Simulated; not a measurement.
**λ, α²F and ρ(T) of GaNiW in the AlB2 type**

Wanted: the electron–phonon coupling λ, α²F(ω) and the phonon-limited resistivity of GaNiW in the AlB2 type, on meshes from cheap to dear.

Program: an electronic-structure code. Level of theory: DFT PBEsol, scalar-relativistic, plane waves, PAW; PAW set soft_1. Results are calculated unless marked as measured.

The structure was built from a prototype and need not be the compound's stable phase.

## 1. Starting point

It takes space group P-6m2 (No. 187, hexagonal). Conventional cell: a = 3.706 Å, b = 3.706 Å, c = 3.891 Å, α = 90.00°, β = 90.00°, γ = 120.00°. Nearest to W lie 6 Ni at 2.89 Å and 6 Ga at 2.89 Å. Nearest to Ga lie 3 Ni at 2.14 Å and 6 W at 2.89 Å. Nearest to Ni lie 3 Ga at 2.14 Å and 6 W at 2.89 Å. Farther neighbours are not listed.

## 2. Rough relaxation

The start is far from rest, so a relaxation with loose thresholds does the first part.

The input, input.yaml:

```yaml
crystal:
  lattice:
    - [3.7059, 0.0, 0.0]
    - [-1.85295, 3.2094, 0.0]
    - [0.0, 0.0, 3.89119]
  atoms:
    - { symbol: W, position: [0.0, 0.0, 0.0] }
    - { symbol: Ga, position: [0.33333333, 0.66666667, 0.5] }
    - { symbol: Ni, position: [0.66666667, 0.33333333, 0.5] }
kpoints:
  mp_grid: { grid: [6, 6, 6] }
hamiltonian:
  xc: pbesol
  pseudopotentials: { kind: paw, paw: { folder: soft_1 }, xc_functional: pbe }
scf:
  occupations: { method: gaussian, width: 0.1 }
output:
  forces: true
  stress: true
  eigenvalues: true
relax:
  adjacent_minimum: "off"
  f_tol: 0.05
  max_steps: 80
  cell: { stress_tol: 0.5 }
```

The run is started by

```bash
dft run input.yaml --threads 4 --pin off --max-ram 12288MiB --backend cpu --events-out ev --progress --plain --runs-dir out
```

Numbers of over 12 decimals in the logs are rounded to 6 here.

The program printed:

```text
The last accepted step is kept in <dir> (removed where the run ends without a failure and the disk answers)
Engine: dft, x86_64-unknown-linux-gnu
Pseudopotentials: kind: paw
Pseudopotential: W, paw, valence charge 14, recommended cutoff 420 eV (normal), soft_1/W.paw
Pseudopotential: Ga, paw, valence charge 13, recommended cutoff 420 eV (normal), soft_1/Ga.paw
Pseudopotential: Ni, paw, valence charge 18, recommended cutoff 420 eV (normal), soft_1/Ni.paw
Functional definition: PBEsol
  exchange = pbesol_x
  correlation = pbesol_c
Crystal: 3 atoms, lattice volume = 46.281 Å³
Basis set: ecut = 420 eV, 913 PW (Γ), exchange–correlation on 50×50×54 points (8 copies of the dense FFT grid, shifted against one another)
Bands: 27, of which v1, the nominal top of the filled ones, is band 23 counted from 1 (22 counted from 0)
Symmetry: 12 space group operations
Space group: P-6m2 (ITA 187), of the structure as read, at distance tolerance 3.6e-5 Å
k-points: 28 of 216 (time reversal used)
Non-local potential: W, projectors of the file, l = 0: 3, l = 1: 2, l = 2: 2, l = 3: 1
Non-local potential: Ga, projectors of the file, l = 0: 2, l = 1: 2, l = 2: 3, l = 3: 1
Non-local potential: Ni, projectors of the file, l = 0: 3, l = 1: 2, l = 2: 3, l = 3: 1
PAW form: soft (Blöchl's): semilocal exchange-correlation on the pseudo side does not see the compensation charge
PAW frozen core: W, regenerated for the run's functional, and the local potential with it (the file was generated under x = pbe(κ = 0.804, μ = 0.219515), c = pbe(β = 0.066725))
PAW frozen core: Ga, regenerated for the run's functional, and the local potential with it (the file was generated under x = pbe(κ = 0.804, μ = 0.219515), c = pbe(β = 0.066725))
PAW frozen core: Ni, regenerated for the run's functional, and the local potential with it (the file was generated under x = pbe(κ = 0.804, μ = 0.219515), c = pbe(β = 0.066725))
PAW one-centre angular grid: W, 590 points (default); XC on 64 Gauss nodes
PAW one-centre angular grid: Ga, 590 points (default); XC on 64 Gauss nodes
PAW one-centre angular grid: Ni, 590 points (default); XC on 64 Gauss nodes
Initial density: superposition of atomic densities (chi_scale 0.1, normalization cell, long waves kept (reshape's long-wave potential 0.00 eV rms))
Initial wavefunctions: pseudopotential atomic-orbital guess
Functional: x = pbesol(κ = 0.804, μ = 0.123457), c = pbesol(β = 0.046)
SCF iter   1: F=—  HF=-19810.167637 eV  |F-HF|=—  |Δ(HF+E_count)|=         —  Δρ=2.48e-1  dr2=3.93e1  ethr=3.10e-3  ⟨swp⟩=5.1  Hψ=2784  notcnv=0
preconditioner: auto → Kerker (q_TF=auto, 2.716 Å⁻¹)  [metal: Δε(μ)=0.040 eV  Ē_g=11.357 eV  σ=0.100 eV  W_gap=0.22  n_scr=20 (ndim 8)  ℏωp=29.4 eV  f_vac=0.000  D(μ)=2.87/eV (n_scr^D=22)]
SCF iter   2: F=—  HF=-19807.538242 eV  |F-HF|=—  |Δ(HF+E_count)|=    2.63e0  Δρ=3.90e-1  dr2=4.25e1  ethr=3.10e-3  ⟨swp⟩=4.0  Hψ=2063  notcnv=0  defer=9
SCF iter   3: F=—  HF=-19804.650639 eV  |F-HF|=—  |Δ(HF+E_count)|=    2.89e0  Δρ=6.53e-2  dr2=3.95e0  ethr=3.10e-3  ⟨swp⟩=3.2  Hψ=1840  notcnv=0  defer=1
SCF iter   4: F=—  HF=-19804.497510 eV  |F-HF|=—  |Δ(HF+E_count)|=   1.53e-1  Δρ=2.18e-1  dr2=1.54e1  ethr=3.10e-3  ⟨swp⟩=2.6  Hψ=1321  notcnv=0  defer=5  recentre
SCF iter   5: F=—  HF=-19803.760793 eV  |F-HF|=—  |Δ(HF+E_count)|=   7.37e-1  Δρ=5.93e-2  dr2=9.12e-1  ethr=3.10e-3  ⟨swp⟩=2.3  Hψ=1258  notcnv=0  defer=4
SCF iter   6: F=—  HF=-19803.752233 eV  |F-HF|=—  |Δ(HF+E_count)|=   8.56e-3  Δρ=5.16e-2  dr2=9.52e-1  ethr=2.03e-3  ⟨swp⟩=2.0  Hψ=900  notcnv=0  defer=4
SCF iter   7: F=—  HF=-19803.699196 eV  |F-HF|=—  |Δ(HF+E_count)|=   5.30e-2  Δρ=2.09e-2  dr2=1.91e-1  ethr=2.03e-3  ⟨swp⟩=2.0  Hψ=874  notcnv=0  defer=4
SCF iter   8: F=—  HF=-19803.686049 eV  |F-HF|=—  |Δ(HF+E_count)|=   1.31e-2  Δρ=4.19e-3  dr2=7.29e-3  ethr=4.25e-4  ⟨swp⟩=1.2  Hψ=948  notcnv=0  defer=4
SCF iter   9: F=—  HF=-19803.687174 eV  |F-HF|=—  |Δ(HF+E_count)|=   1.12e-3  Δρ=7.08e-3  dr2=2.32e-2  ethr=1.62e-5  ⟨swp⟩=2.0  Hψ=988  notcnv=0  defer=4
SCF iter  10: F=—  HF=-19803.685421 eV  |F-HF|=—  |Δ(HF+E_count)|=   1.75e-3  Δρ=1.77e-3  dr2=1.50e-3  ethr=1.62e-5  ⟨swp⟩=1.6  Hψ=797  notcnv=0  defer=4
SCF iter  11: F=—  HF=-19803.685325 eV  |F-HF|=—  |Δ(HF+E_count)|=   9.55e-5  Δρ=4.68e-4  dr2=9.19e-5  ethr=3.32e-6  ⟨swp⟩=1.8  Hψ=823  notcnv=0  defer=4
SCF iter  12: F=—  HF=-19803.685333 eV  |F-HF|=—  |Δ(HF+E_count)|=   7.39e-6  Δρ=3.11e-4  dr2=3.99e-5  ethr=2.04e-7  ⟨swp⟩=2.0  Hψ=948  notcnv=0  defer=4
SCF iter  13: F=—  HF=-19803.685329 eV  |F-HF|=—  |Δ(HF+E_count)|=   3.78e-6  Δρ=6.04e-5  dr2=1.66e-6  ethr=8.88e-8  ⟨swp⟩=1.2  Hψ=794  notcnv=0  defer=4
SCF iter  14: F=—  HF=-19803.685329 eV  |F-HF|=—  |Δ(HF+E_count)|=   6.97e-8  Δρ=1.16e-5  dr2=8.27e-8  ethr=2.22e-10  ⟨swp⟩=4.2  Hψ=3380  notcnv=0
SCF iter  15: F=—  HF=-19803.685329 eV  |F-HF|=—  |Δ(HF+E_count)|=   6.36e-8  Δρ=1.71e-5  dr2=1.26e-7  ethr=1.84e-10  ⟨swp⟩=4.6  Hψ=2596  notcnv=0
SCF iter  16: F=-19803.685329 eV  HF=-19803.685329 eV  |F-HF|=8.15e-10  |Δ(HF+E_count)|=   1.15e-8  Δρ=1.85e-6  dr2=1.01e-9  ethr=1.84e-10  ⟨swp⟩=2.7  Hψ=2617  notcnv=0
SCF 1 converged in 16 iterations: F = -19803.685329 eV  dr2 = 1.01e-9
  greatest PAW one-centre occupation: 1.001 electrons in one spin orbital (limit 2), on the Ni atom at site 2 (counted from 0), in its partial waves of l = 1
relax step   1: F+E_penalty+E_count = -19803.68532881 eV  Δ(F+E_penalty+E_count) = +0.000e0 eV  max|allowed force component| = 2.282e-16 eV/Å  Δτ_max = 0.0000 Å  P = -11.517 GPa  Ω = 46.281 Å³  (16 SCF iters, dr2 threshold 1.00e-7 eV, accepted)
Crystal: 3 atoms, lattice volume = 44.058 Å³
Basis set: ecut = 420 eV, 889 PW (Γ), exchange–correlation on 50×50×54 points (8 copies of the dense FFT grid, shifted against one another)
Initial density: handed on by an earlier stage of this run
Initial wavefunctions: those handed on with the density
iter 1 solved again at ethr=4.33e-5 eV; its pass at ethr=3.10e-3 eV (dr2=1.95e-2 eV) is discarded
SCF iter   1: F=—  HF=-19804.116753 eV  |F-HF|=—  |Δ(HF+E_count)|=         —  Δρ=5.61e-3  dr2=1.95e-2  ethr=4.33e-5  ⟨swp⟩=2.0  Hψ=4506  notcnv=0
preconditioner: auto → Kerker (q_TF=auto, 2.738 Å⁻¹)  [metal: Δε(μ)=0.028 eV  Ē_g=9.367 eV  σ=0.100 eV  W_gap=0.15  n_scr=20 (ndim 8)  ℏωp=30.1 eV  f_vac=0.000  D(μ)=3.21/eV (n_scr^D=28)]
SCF iter   2: F=—  HF=-19804.114559 eV  |F-HF|=—  |Δ(HF+E_count)|=   2.19e-3  Δρ=3.35e-3  dr2=7.73e-3  ethr=4.33e-5  ⟨swp⟩=1.0  Hψ=756  notcnv=0
SCF iter   3: F=—  HF=-19804.113348 eV  |F-HF|=—  |Δ(HF+E_count)|=   1.21e-3  Δρ=6.34e-4  dr2=1.84e-4  ethr=1.72e-5  ⟨swp⟩=2.1  Hψ=1027  notcnv=0
[...]
relax step   4: F+E_penalty+E_count = -19804.86272448 eV  Δ(F+E_penalty+E_count) = -3.659e-1 eV  max|allowed force component| = 9.869e-17 eV/Å  Δτ_max = 0.0000 Å  P = -1.754 GPa  Ω = 41.574 Å³  energy of the carried Pulay correction = +1.784e-3 eV  (8 SCF iters, dr2 threshold 3.00e-7 eV, accepted)
relax step   5: F+E_penalty+E_count = -19805.22981010 eV  Δ(F+E_penalty+E_count) = -3.671e-1 eV  max|allowed force component| = 9.869e-17 eV/Å  Δτ_max = 0.0000 Å  P = +0.597 GPa  Ω = 40.484 Å³  energy of the carried Pulay correction = +2.212e-3 eV  (8 SCF iters, dr2 threshold 3.00e-7 eV, accepted)
relax step   6: F+E_penalty+E_count = -19805.55932352 eV  Δ(F+E_penalty+E_count) = -3.295e-1 eV  max|allowed force component| = 4.009e-17 eV/Å  Δτ_max = 0.0000 Å  P = +3.028 GPa  Ω = 39.539 Å³  energy of the carried Pulay correction = +2.587e-3 eV  (6 SCF iters, dr2 threshold 3.00e-7 eV, accepted)
relax step   7: F+E_penalty+E_count = -19805.76552220 eV  Δ(F+E_penalty+E_count) = -2.062e-1 eV  max|allowed force component| = 9.560e-17 eV/Å  Δτ_max = 0.0000 Å  P = +1.105 GPa  Ω = 39.532 Å³  energy of the carried Pulay correction = +2.539e-3 eV  (7 SCF iters, dr2 threshold 3.00e-7 eV, accepted)
relax step   8: F+E_penalty+E_count = -19805.77170968 eV  Δ(F+E_penalty+E_count) = -6.187e-3 eV  max|allowed force component| = 5.089e-17 eV/Å  Δτ_max = 0.0000 Å  P = +0.969 GPa  Ω = 39.502 Å³  energy of the carried Pulay correction = +2.534e-3 eV  (6 SCF iters, dr2 threshold 3.00e-7 eV, accepted)
relax step   9: F+E_penalty+E_count = -19805.77422193 eV  Δ(F+E_penalty+E_count) = -2.512e-3 eV  max|allowed force component| = 5.243e-17 eV/Å  Δτ_max = 0.0000 Å  P = -1.225 GPa  Ω = 39.884 Å³  energy of the carried Pulay correction = +2.370e-3 eV  (6 SCF iters, dr2 threshold 3.00e-7 eV, accepted)
relax step  10: F+E_penalty+E_count = -19805.77514088 eV  Δ(F+E_penalty+E_count) = -9.189e-4 eV  max|allowed force component| = 6.322e-17 eV/Å  Δτ_max = 0.0000 Å  P = +0.207 GPa  Ω = 39.641 Å³  energy of the carried Pulay correction = +2.478e-3 eV  (6 SCF iters, dr2 threshold 3.00e-7 eV, accepted)
relax step  11: F+E_penalty+E_count = -19805.78338042 eV  Δ(F+E_penalty+E_count) = -8.240e-3 eV  max|allowed force component| = 6.939e-17 eV/Å  Δτ_max = 0.0000 Å  P = +0.651 GPa  Ω = 39.641 Å³  stress off target by 9.14e-1 GPa  SCF on the basis re-selected at this cell (its energy is not comparable with the rows above)  (6 SCF iters)
relax step  12: F+E_penalty+E_count = -19805.78380298 eV  Δ(F+E_penalty+E_count) = -4.226e-4 eV  max|allowed force component| = 1.542e-17 eV/Å  Δτ_max = 0.0000 Å  P = +0.039 GPa  Ω = 39.744 Å³  energy of the carried Pulay correction = -3.966e-5 eV  (6 SCF iters, dr2 threshold 3.00e-7 eV, accepted)
iter 1 solved again at ethr=1.49e-8 eV; its pass at ethr=3.10e-3 eV (dr2=6.70e-6 eV) is discarded
SCF iter   1: F=—  HF=-19805.783837 eV  |F-HF|=—  |Δ(HF+E_count)|=         —  Δρ=5.93e-6  dr2=3.67e-9  ethr=1.49e-8  ⟨swp⟩=3.7  Hψ=5146  notcnv=0
preconditioner: auto → none  [metal: Δε(μ)=0.078 eV  Ē_g=10.052 eV  σ=0.100 eV  W_gap=0.37  n_scr=8 (ndim 8)  ℏωp=31.7 eV  f_vac=0.000  D(μ)=2.99/eV (n_scr^D=32)]
SCF iter   2: F=—  HF=-19805.783834 eV  |F-HF|=—  |Δ(HF+E_count)|=   2.85e-6  Δρ=2.88e-6  dr2=7.36e-10  ethr=8.15e-12  ⟨swp⟩=2.5  Hψ=1491  notcnv=0
iter 3 did not close the SCF: its close was put off for the readings that it lacked (scf_convergence_deferred on its scf_iter line)
SCF iter   3: F=-19805.783834 eV  HF=-19805.783834 eV  |F-HF|=1.46e-11  |Δ(HF+E_count)|=  2.51e-10  Δρ=1.07e-6  dr2=7.22e-11  ethr=1.64e-12  ⟨swp⟩=2.1  Hψ=1113  notcnv=0
iter 4 did not close the SCF: its close was put off for the readings that it lacked (scf_convergence_deferred on its scf_iter line)
SCF iter   4: F=-19805.783834 eV  HF=-19805.783834 eV  |F-HF|=7.28e-12  |Δ(HF+E_count)|=  6.55e-11  Δρ=1.90e-7  dr2=5.27e-12  ethr=1.00e-12  ⟨swp⟩=2.0  Hψ=896  notcnv=0
iter 5 did not close the SCF: its close was put off for the readings that it lacked (scf_convergence_deferred on its scf_iter line)
SCF iter   5: F=-19805.783834 eV  HF=-19805.783834 eV  |F-HF|=1.09e-11  |Δ(HF+E_count)|=  7.28e-12  Δρ=4.48e-8  dr2=3.24e-13  ethr=1.00e-12  ⟨swp⟩=1.0  Hψ=756  notcnv=0
iter 6 did not close the SCF: its close was put off for the readings that it lacked (scf_convergence_deferred on its scf_iter line)
SCF iter   6: F=-19805.783834 eV  HF=-19805.783834 eV  |F-HF|=3.64e-12  |Δ(HF+E_count)|=  3.64e-12  Δρ=1.54e-8  dr2=4.41e-14  ethr=1.00e-12  ⟨swp⟩=1.0  Hψ=756  notcnv=0
SCF iter   7: F=-19805.783834 eV  HF=-19805.783834 eV  |F-HF|=0.00e0  |Δ(HF+E_count)|=  3.64e-12  Δρ=1.47e-9  dr2=4.50e-16  ethr=1.00e-12  ⟨swp⟩=1.3  Hψ=1658  notcnv=0
SCF 13 converged in 7 iterations: F = -19805.783834 eV  dr2 = 4.50e-16
relax step  13: F+E_penalty+E_count = -19805.78383367 eV  Δ(F+E_penalty+E_count) = -3.069e-5 eV  max|allowed force component| = 1.234e-17 eV/Å  Δτ_max = 0.0000 Å  P = +0.040 GPa  Ω = 39.744 Å³  stress off target by 6.26e-2 GPa  SCF on the basis re-selected at this cell (its energy is not comparable with the rows above)  (7 SCF iters)
basis re-selected at this cell: Δ(F+E_penalty+E_count) = -3.069e-5 eV, ΔP = +0.001 GPa vs the last step (what re-selecting the basis moved, of the pressure what is left beyond the Pulay correction that the steps carried, after the strain that the cell walked since its last selection, with what the two solves' SCF thresholds leave and, on support functions, any second-order correction that the steps lacked; it is no m [...]
SCF converged after 7 iterations
Free energy (F): -19805.783834 eV
Harris-Foulkes:  -19805.783834 eV  (|F-HF|=0.00e0)
Internal energy: -19805.768881 eV  (E = F + TS)
E sigma→0 (E₀):  -19805.776357 eV
Entropy (-TS):   -0.014953 eV (-4.984 meV/atom)
Fermi energy:    18.730952 eV
--- Per-component energies (eV) ---
  E_band       = -335.531847
  E_kinetic    = 877.704958
  E_local      = -4652.501920  (includes V_loc(G=0)·N_el)
  E_nonlocal   = -230.735254
  E_hartree    = 2635.958581
  E_xc         = -443.224311
  E_vxc        = -435.632225  (∫ρ·V_xc dr)
  E_paw        = -12024.016484  (= ΣΔE_a)
  E_vpaw       = -1166.285354  (= ΣTr[D̂ρ^β])
  E_aug_tail   = 0.000787  (compensation charges beyond the density's cutoff)
  E_ewald      = -5970.237362
  E_core_change = 1.282126  (= ΣΔE_core)
  E_smearing   = -0.014953  (= −TS)
  E_closure    = 0.000000  (closes the sum)
  Σ components = -19805.783834   (vs F -19805.783834, Δ=0.00e0)
--- Forces (eV/Å), atoms counted from 1 ---
  atom   1  W      0.00000000    -0.00000000    -0.00000000
  atom   2  Ga    -0.00000000    -0.00000000     0.00000000
  atom   3  Ni    -0.00000000     0.00000000     0.00000000
  max |Σ_I F_I| component: 1.39e-17 eV/Å
--- Stress (GPa, compression-positive) ---
        0.062646      -0.000000       0.000000
        0.000000       0.062646       0.000000
        0.000000       0.000000      -0.005607
  P = ⅓ Tr σ = 0.0399 GPa (0.399 kbar)
--- Band table (eV; the first three rows and the last of 28) ---
  k-point 0: bands = [... 19 lower, 16.4693, 16.9997, 16.9997, 21.1051, 21.1051, 21.4217, 23.0967, 23.0967]
  k-point 1: bands = [... 19 lower, 17.1620, 17.3458, 17.3458, 19.6285, 19.6285, 21.6775, 23.8234, 25.1134]
  k-point 2: bands = [... 19 lower, 18.1104, 18.1104, 18.4519, 18.8786, 18.8786, 22.2786, 22.6038, 24.2393]
  k-point 27: bands = [... 19 lower, 16.6541, 17.2222, 18.1213, 18.1733, 20.4140, 21.4620, 21.9497, 22.2223]
--- Relaxed structure (11 steps of the walk, 11 accepted, 2 SCFs on fresh bases) ---
  F+E_penalty+E_count = -19805.78383367 eV   max|allowed force component| = 1.234e-17 eV/Å   (the final SCF, on the basis selected at the relaxed cell)
  cell:  # Å, volume = 39.7443 Å³
    - [4.114308, 0, 1.3238594699831753e-17]
    - [-2.057154, 3.563095, -6.619297349915877e-18]
    - [1.3900514247917046e-17, 0, 2.711132]
  atoms:
    - { symbol: W, position: [0, 0, 0] }
    - { symbol: Ga, position: [0.333333, 0.666667, 0.500000] }
    - { symbol: Ni, position: [0.666667, 0.333333, 0.500000] }
```

It took 16 s on 4 threads of Intel Xeon 6975P-C (Granite Rapids), shared host; peak memory 0.53 GiB.

This run has no spin polarisation, although Ni can carry a moment.

The steps of the relaxation:

| step | energy less that of the first step (eV) | largest force component (eV/Å) | pressure (GPa) | volume (Å³) |
| --- | --- | --- | --- | --- |
| 1 | 0.0000 | 0.0000 | -11.52 | 46.28 |
| 2 | -0.4279 | 0.0000 | -6.39 | 44.06 |
| 3 | -0.8115 | 0.0000 | -3.02 | 42.55 |
| 4 | -1.1774 | 0.0000 | -1.75 | 41.57 |
| 5 | -1.5445 | 0.0000 | 0.60 | 40.48 |
| 6 | -1.8740 | 0.0000 | 3.03 | 39.54 |
| 7 | -2.0802 | 0.0000 | 1.10 | 39.53 |
| 8 | -2.0864 | 0.0000 | 0.97 | 39.50 |
| 9 | -2.0889 | 0.0000 | -1.23 | 39.88 |
| 10 | -2.0898 | 0.0000 | 0.21 | 39.64 |
| 11* | -2.0981 | 0.0000 | 0.65 | 39.64 |
| 12 | -2.0985 | 0.0000 | 0.04 | 39.74 |
| 13* | -2.0985 | 0.0000 | 0.04 | 39.74 |

Relaxation steps marked * repeat the geometry before them on a plane-wave basis chosen anew for their cell, so energy and pressure can jump there.

Forces are held to the 12 operations that the run works with; a distortion that breaks them can't arise in this run.

```
     cell as run  before  after   change
           a (Å)   3.706  4.114  +11.0 %
           b (Å)   3.706  4.114  +11.0 %
           c (Å)   3.891  2.711  -30.3 %
volume (Å³/atom)   15.43  13.25  -14.1 %
```

Final coordinates:

```cif
data_structure
_symmetry_space_group_name_H-M 'P 1'
_symmetry_Int_Tables_number 1
_cell_length_a 4.1143
_cell_length_b 4.1143
_cell_length_c 2.7111
_cell_angle_alpha 90.000
_cell_angle_beta 90.000
_cell_angle_gamma 120.000
_cell_volume 39.74
loop_
_atom_site_label
_atom_site_type_symbol
_atom_site_fract_x
_atom_site_fract_y
_atom_site_fract_z
_atom_site_occupancy
W1 W 0.00000 0.00000 0.00000 1
Ga2 Ga 0.33333 0.66667 0.50000 1
Ni3 Ni 0.66667 0.33333 0.50000 1
```

This step gave:

| Item | Value |
| --- | --- |
| pressure | 0.03989 GPa |
| volume per atom | 13.25 Å³/atom |
| metallic on mesh | yes |
| gap on the k-mesh | 0 eV |

The largest force is now zero by symmetry and the largest stress component 0.063 GPa.

## 3. Relaxing cell and atoms

The structure is brought to rest under this functional.

input.yaml, the sections that differ from step 2:

```yaml
crystal:
  lattice:
    - [4.1143078102, 0.0, 0.0]
    - [-2.0571539051, 3.5630950826, 0.0]
    - [0.0, 0.0, 2.7111317557]
  atoms:
    - { symbol: W, position: [0.0, 0.0, 0.0] }
    - { symbol: Ga, position: [0.3333333333, 0.6666666667, 0.5] }
    - { symbol: Ni, position: [0.6666666667, 0.3333333333, 0.5] }
kpoints:
  mp_grid: { grid: [9, 9, 10] }
relax:
  adjacent_minimum: "off"
  f_tol: 0.005
  max_steps: 80
  cell: { stress_tol: 0.05 }
# hamiltonian, scf, output: as in step 2
```

The program printed:

```text
[the first part of the log is left out]
  E_paw        = -12023.922970  (= ΣΔE_a)
  E_vpaw       = -1166.125341  (= ΣTr[D̂ρ^β])
  E_aug_tail   = 0.000798  (compensation charges beyond the density's cutoff)
  E_ewald      = -5965.275641
  E_core_change = 1.282126  (= ΣΔE_core)
  E_smearing   = -0.019717  (= −TS)
  E_closure    = 0.000000  (closes the sum)
  Σ components = -19805.763992   (vs F -19805.763992, Δ=0.00e0)
[...]
--- Stress (GPa, compression-positive) ---
       -0.014320       0.000000       0.000000
        0.000000      -0.014320       0.000000
        0.000000       0.000000       0.002882
  P = ⅓ Tr σ = -0.0086 GPa (-0.086 kbar)
--- Band table (eV; the first three rows and the last of 72) ---
[...]
--- Relaxed structure (4 steps of the walk, 4 accepted, 1 SCFs on fresh bases) ---
[...]
cell:  # Å, volume = 39.7784 Å³
    - [4.091791, 0, 0.0]
    - [-2.045895, 3.543595, 0.0]
    - [0.0, 0.0, 2.743402]
  atoms:
    - { symbol: W, position: [0, 0, 0.0] }
    - { symbol: Ga, position: [0.333333, 0.666667, 0.500000] }
    - { symbol: Ni, position: [0.666667, 0.333333, 0.500000] }
```

Wall time 10 s (4 threads); peak memory 0.58 GiB.

Relaxation path:

```
step  energy less that of the first step (eV)  largest force component (eV/Å)  pressure (GPa)  volume (Å³)
   1                                   0.0000                          0.0000            0.25        39.74
   2                                  -0.0038                          0.0000           -0.91        39.94
   3                                  -0.0044                          0.0000            0.74        39.65
   4                                  -0.0048                          0.0000           -0.01        39.78
   5                                  -0.0048                          0.0000           -0.01        39.78
```

The log counts 1 steps on a newly chosen plane-wave basis, not all of them marked here; energy and pressure can jump at such steps.

```
conventional cell, symmetrised  before  after  change
                         a (Å)   4.114  4.092  -0.5 %
                         b (Å)   4.114  4.092  -0.5 %
                         c (Å)   2.711  2.743  +1.2 %
              volume (Å³/atom)   13.25  13.26  +0.1 %
```

Final coordinates:

```xyz
3
Lattice="4.0918 0.0000 0.0000 -2.0459 3.5436 0.0000 0.0000 0.0000 2.7434" Properties=species:S:1:pos:R:3 pbc="T T T"
W     0.0000    0.0000    0.0000
Ga    0.0000    2.3624    1.3717
Ni    2.0459    1.1812    1.3717
```

Numbers from this step:

```
pressure        : -0.008586 GPa
volume per atom : 13.26 Å³/atom
```

The largest force is now zero by symmetry and the largest stress component 0.014 GPa.

[end of part 1 of 3]

[Logs are printed without paths, hosts, clocks, repeated set-up lines and the standing remarks that a program may print on its own settings, such as how far it seeks lower states.]

[Hosts, paths, dates, database ids (printed as entryN), source tags and the programs' standing remarks are cut or masked in the printed files.]
